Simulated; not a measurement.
# Simulated STM of Cr(110)-(rectangular two-atom cell)-Pb surface alloy, part 3 of 3

What would an STM show on Cr(110)-(rectangular two-atom cell)-Pb surface alloy at several biases?

Plane-wave DFT, LDA, built-in PAW (the session's first sound run).

So far, work function, upper face (eV): step 2 (relaxing the slab) 4.13; step 3 (band densities for the images) 4.12.

### Step 4. The same run with other settings

Level of this step: plane-wave DFT, LDA, built-in PAW; Tersoff-Hamann images.

A run with a changed input: it repeats the earlier run that gave the images with kpoints.mp_grid.grid from [16, 20, 1] to [4, 5, 1]; its output block differs too.

Contents of input.yaml:

```yaml
crystal:
  lattice:
    - [4.0729350596, 0.0, 0.0]
    - [0.0, 2.88, 0.0]
    - [0.0, 0.0, 23.5214025895]
  atoms:
    - { symbol: Cr, position: [0.0, 0.0, 0.3613730077] }
    - { symbol: Cr, position: [0.5, 0.5, 0.3613730077] }
    - { symbol: Cr, position: [0.0, 0.5, 0.4479523485] }
    - { symbol: Cr, position: [0.5, 0.0, 0.4479523485] }
    - { symbol: Cr, position: [0.0, 0.0, 0.5285087642] }
    - { symbol: Cr, position: [0.5, 0.5, 0.5297518832] }
    - { symbol: Cr, position: [0.0, 0.5, 0.600218885] }
    - { symbol: Pb, position: [0.5, 0.0, 0.6455073394] }
kpoints:
  mp_grid: { grid: [4, 5, 1] }
hamiltonian:
  xc: lda
scf:
  occupations: { method: fermi_dirac, width: 0.05 }
  convergence: { dr2_threshold: 1.0e-09 }
  n_extra_bands: 18
efield:
  axis: 3
  dipole_correction: true
  ramp_position: 0.97
  ramp_width: 0.06
output:
  band_densities: [{ e_range: [-1.0, 0] }, { e_range: [0, 1.0] }]
  write_potential: true
  write_density: true
  volumetric_format: npy
```

Run with:

```
> dft run input.yaml --threads 2 --pin off --max-ram 3072MiB --backend cpu --events-out ev --progress --plain --runs-dir out
```

Numbers of over 12 decimals in the logs are rounded to 6 here.

Output:

```text
[...]
Crystal: 8 atoms, lattice volume = 275.907 Å³
Basis set: ecut = 420 eV, 5407 PW (Γ)
Bands: 74, of which v1, the nominal top of the filled ones, is band 56 counted from 1 (55 counted from 0)
Symmetry: 4 space group operations
[...]
k-points: 9 of 20
[...]
SCF iter   1: F=—  HF=-34858.426352 eV  |F-HF|=—  |Δ(HF+E_count)|=         —  Δρ=1.54e-2  dr2=1.80e0  ethr=1.77e-3  p=0.046 e·Å  D=2.99e-2 V/Å  ΔV_dip=-0.70 eV  dr2_dipole=1.64e-1  V_vac-E_F(+/−)=3.99/4.69 eV  ⟨swp⟩=8.6  Hψ=3100  notcnv=0  defer=2
[...]
SCF iter  12: F=-34858.364668 eV  HF=-34858.364668 eV  |F-HF|=1.96e-9  |Δ(HF+E_count)|=   9.55e-9  Δρ=5.24e-7  dr2=9.39e-10  ethr=1.00e-12  p=0.065 e·Å  D=4.25e-2 V/Å  ΔV_dip=-1.00 eV  dr2_dipole=1.77e-12  V_vac-E_F(+/−)=4.13/5.12 eV  ⟨swp⟩=10.4  Hψ=2526  notcnv=0
SCF 1 converged in 12 iterations: F = -34858.364668 eV  dr2 = 9.39e-10
[...]
SCF converged after 12 iterations
Free energy (F): -34858.364668 eV
[...]
Internal energy: -34858.306400 eV  (E = F + TS)
E sigma→0 (E₀):  -34858.335534 eV
Entropy (-TS):   -0.058268 eV (-7.284 meV/atom)
Fermi energy:    3.994823 eV
Dipole field:    D = 0.042459 V/Å  (p = 0.064740 e·Å, saw-weighted, corrected)
Work function:   Φ+ = 4.1252 eV   Φ− = 5.1239 eV
[...]
--- Band table (eV; the first three rows and the last of 9) ---
  k-point 0: bands = [... 52 lower, 3.4473, 3.6480, 4.1885, 4.4396, 4.5755, 4.6506, 4.7418, 4.9679, ... 14 higher]
  k-point 1: bands = [... 52 lower, 3.1828, 3.4376, 3.8309, 3.8927, 4.3279, 4.4817, 4.6700, 4.9549, ... 14 higher]
  k-point 2: bands = [... 52 lower, 3.0835, 3.3446, 3.5832, 3.7437, 4.0062, 4.1222, 4.6132, 4.6740, ... 14 higher]
  k-point 8: bands = [... 52 lower, 3.3073, 3.7646, 3.9972, 4.2219, 4.3120, 4.6741, 5.0314, 5.0602, ... 14 higher]
--- Band densities, each state counted as filled ---
  window                                       electrons  max residual (eV)  cut levels
  e_range: [-1, 0]                              9.400000             3.8e-6           0
  e_range: [0, 1]                              11.100000             4.9e-4           0
```

Wall time 17 s (2 threads of Arm Neoverse V2, shared host); peak memory 0.61 GiB.

| quantity | this run | earlier run | difference |
| --- | --- | --- | --- |
| work function, upper face (eV) | 4.125 | 4.124 | 0.0013 |
| work function, lower face (eV) | 5.124 | 5.191 | -0.067 |
| dipole along the normal (e·Å) | 0.06474 | 0.06920 | -0.0045 |
| decay constant at -1 V (Å⁻¹) | 1.250 | 1.236 | 0.014 |
| corrugation at -1 V, setpoint from 3 Å (Å) | 0.3432 | 0.3649 | -0.022 |
| decay constant at +1 V (Å⁻¹) | 1.093 | 1.111 | -0.018 |
| corrugation at +1 V, setpoint from 3 Å (Å) | 0.7582 | 0.7414 | 0.017 |

What moves beyond 0.01 in its unit (for the dipole 0.5 % and 5e-5 e·Å, for corrugations under 0.1 Å a tenth of their size): dipole along the normal (-0.00446 e·Å), work function, lower face (-0.0674 eV), corrugation at -1 V, setpoint from 3 Å (-0.0217 Å), decay constant at +1 V (-0.0183 Å⁻¹) and corrugation at +1 V, setpoint from 3 Å (+0.0168 Å), among others.

The change shows in the results, which are not taken further.

### Step 5. A changed input

Another changed input: it repeats the earlier run that gave the images with efield.dipole_correction from true to false and efield.amplitude to 0.1; its output block differs too.

input.yaml: that of step 4 with these lines changed.

```diff
@@ -15,3 +15,3 @@
 kpoints:
-  mp_grid: { grid: [4, 5, 1] }
+  mp_grid: { grid: [16, 20, 1] }
 hamiltonian:
@@ -24,5 +24,6 @@
   axis: 3
-  dipole_correction: true
+  dipole_correction: false
   ramp_position: 0.97
   ramp_width: 0.06
+  amplitude: 0.1
 output:
```

Output:

```text
[...]
Crystal: 8 atoms, lattice volume = 275.907 Å³
Basis set: ecut = 420 eV, 5407 PW (Γ)
Bands: 74, of which v1, the nominal top of the filled ones, is band 56 counted from 1 (55 counted from 0)
Symmetry: 4 space group operations
[...]
k-points: 99 of 320
[...]
SCF iter   1: F=—  HF=-34858.767946 eV  |F-HF|=—  |Δ(HF+E_count)|=         —  Δρ=3.37e-2  dr2=3.67e1  ethr=1.77e-3  p=0.046 e·Å  V_vac-E_F(+/−)=5.39/3.30 eV  ⟨swp⟩=8.8  Hψ=34226  notcnv=0  defer=36
[...]
SCF iter  13: F=-34858.347728 eV  HF=-34858.347728 eV  |F-HF|=5.09e-11  |Δ(HF+E_count)|=   3.97e-9  Δρ=2.49e-7  dr2=1.75e-10  ethr=1.00e-12  p=0.235 e·Å  V_vac-E_F(+/−)=5.54/3.70 eV  ⟨swp⟩=11.0  Hψ=22568  notcnv=0
SCF 1 converged in 13 iterations: F = -34858.347728 eV  dr2 = 1.75e-10
[...]
SCF converged after 13 iterations
Free energy (F): -34858.347728 eV
[...]
Internal energy: -34858.262500 eV  (E = F + TS)
E sigma→0 (E₀):  -34858.305114 eV
Entropy (-TS):   -0.085228 eV (-10.653 meV/atom)
Fermi energy:    3.950426 eV
Dipole field:    D = 0.153987 V/Å  (p = 0.234793 e·Å, saw-weighted)
Work function:   not extracted (applied field tilts the vacuum); planar V_es + V_field profile in the machine report
[...]
--- Band table (eV; the first three rows and the last of 99) ---
  k-point 0: bands = [... 52 lower, 3.3979, 3.6061, 4.1389, 4.3890, 4.5326, 4.6273, 4.6966, 4.9258, ... 14 higher]
  k-point 1: bands = [... 52 lower, 3.3376, 3.6212, 4.0834, 4.3471, 4.4912, 4.6179, 4.7459, 4.9301, ... 14 higher]
  k-point 2: bands = [... 52 lower, 3.2373, 3.6275, 3.9151, 4.2573, 4.4287, 4.5840, 4.8359, 4.9594, ... 14 higher]
  k-point 98: bands = [... 52 lower, 3.4263, 3.9752, 4.0152, 4.5598, 4.6764, 5.0087, 5.0236, 5.0573, ... 14 higher]
--- Band densities, each state counted as filled ---
  window                                       electrons  max residual (eV)  cut levels
  e_range: [-1, 0]                              9.437500             6.0e-6           0
  e_range: [0, 1]                              10.718750             5.0e-4           0
```

Run time: 3.2 min. Hardware: 2 threads; peak memory 2 GiB.

| quantity | this run | earlier run | difference |
| --- | --- | --- | --- |
| dipole along the normal (e·Å) | 0.2348 | 0.06920 | 0.17 |
| decay constant at -1 V (Å⁻¹) | 1.321 | 1.236 | 0.085 |
| corrugation at -1 V, setpoint from 3 Å (Å) | 0.3538 | 0.3649 | -0.011 |
| decay constant at +1 V (Å⁻¹) | 1.212 | 1.111 | 0.10 |
| corrugation at +1 V, setpoint from 3 Å (Å) | 0.7098 | 0.7414 | -0.032 |

The applied field differs between the two, so the dipoles differ in any case.

With the dipole correction off, the periodic images add a field of their own to the typed one.

Besides the dipole, what moves beyond 0.01 in its unit (for the dipole 0.5 % and 5e-5 e·Å, for corrugations under 0.1 Å a tenth of their size): decay constant at +1 V (+0.1 Å⁻¹), decay constant at -1 V (+0.085 Å⁻¹), corrugation at +1 V, setpoint from 3 Å (-0.0316 Å) and corrugation at -1 V, setpoint from 3 Å (-0.0111 Å).

These numbers are not those of the isolated slab.

### Step 6. What came out

| Quantity | Value |
| --- | --- |
| work function | 4.12 eV |
| filled states, sample bias -0.3 V, setpoint the mean density at 3 Å | corrugation 0.39 Å, highest over Pb |
| filled states, sample bias -0.3 V, setpoint the mean density at 4.5 Å | corrugation 0.19 Å, highest over Pb |
| filled states, sample bias -1 V, setpoint the mean density at 3 Å | corrugation 0.36 Å, highest over Pb |
| filled states, sample bias -1 V, setpoint the mean density at 4.5 Å | corrugation 0.17 Å, highest over Pb |
| filled states, sample bias -2 V, setpoint the mean density at 3 Å | corrugation 0.33 Å, highest over Pb |
| filled states, sample bias -2 V, setpoint the mean density at 4.5 Å | corrugation 0.16 Å, highest over Pb |
| empty states, sample bias +0.3 V, setpoint the mean density at 3 Å | corrugation 0.58 Å, highest over Pb |
| empty states, sample bias +0.3 V, setpoint the mean density at 4.5 Å | corrugation 0.36 Å, highest 1.4 Å off the nearest upper atom (Pb) |
| empty states, sample bias +1 V, setpoint the mean density at 3 Å | corrugation 0.74 Å, highest over Pb |
| empty states, sample bias +1 V, setpoint the mean density at 4.5 Å | corrugation 0.44 Å, highest over Pb |
| empty states, sample bias +2 V, setpoint the mean density at 3 Å | corrugation 0.78 Å, highest over Pb |
| empty states, sample bias +2 V, setpoint the mean density at 4.5 Å | corrugation 0.34 Å, highest over Pb |

In words: The bright spots lie over Pb in the filled states and over Pb or, by bias and height, over a site between the upper atoms in the empty states, with corrugations from 0.16 to 0.78 Å. Between 3 and 5 Å the density falls as exp(−2κz) with κ from 0.97 to 1.28 Å⁻¹, so the current drops by a factor of 6.9 to 13 per ångström. The Tersoff-Hamann model takes an s-wave tip and leaves out forces between tip and sample. The in-plane cell was held at the value typed in, not relaxed. The main runs have no spin polarisation; a magnetic state could lie lower and would change these results. Spin-orbit coupling is left out, which matters for the bands of elements this heavy.

[Logs are printed without paths, hosts, clocks, repeated set-up lines and the standing remarks that a program may print on its own settings, such as how far it seeks lower states.]

[Hosts, paths, dates, database ids (printed as entryN), source tags and the programs' standing remarks are cut or masked in the printed files.]
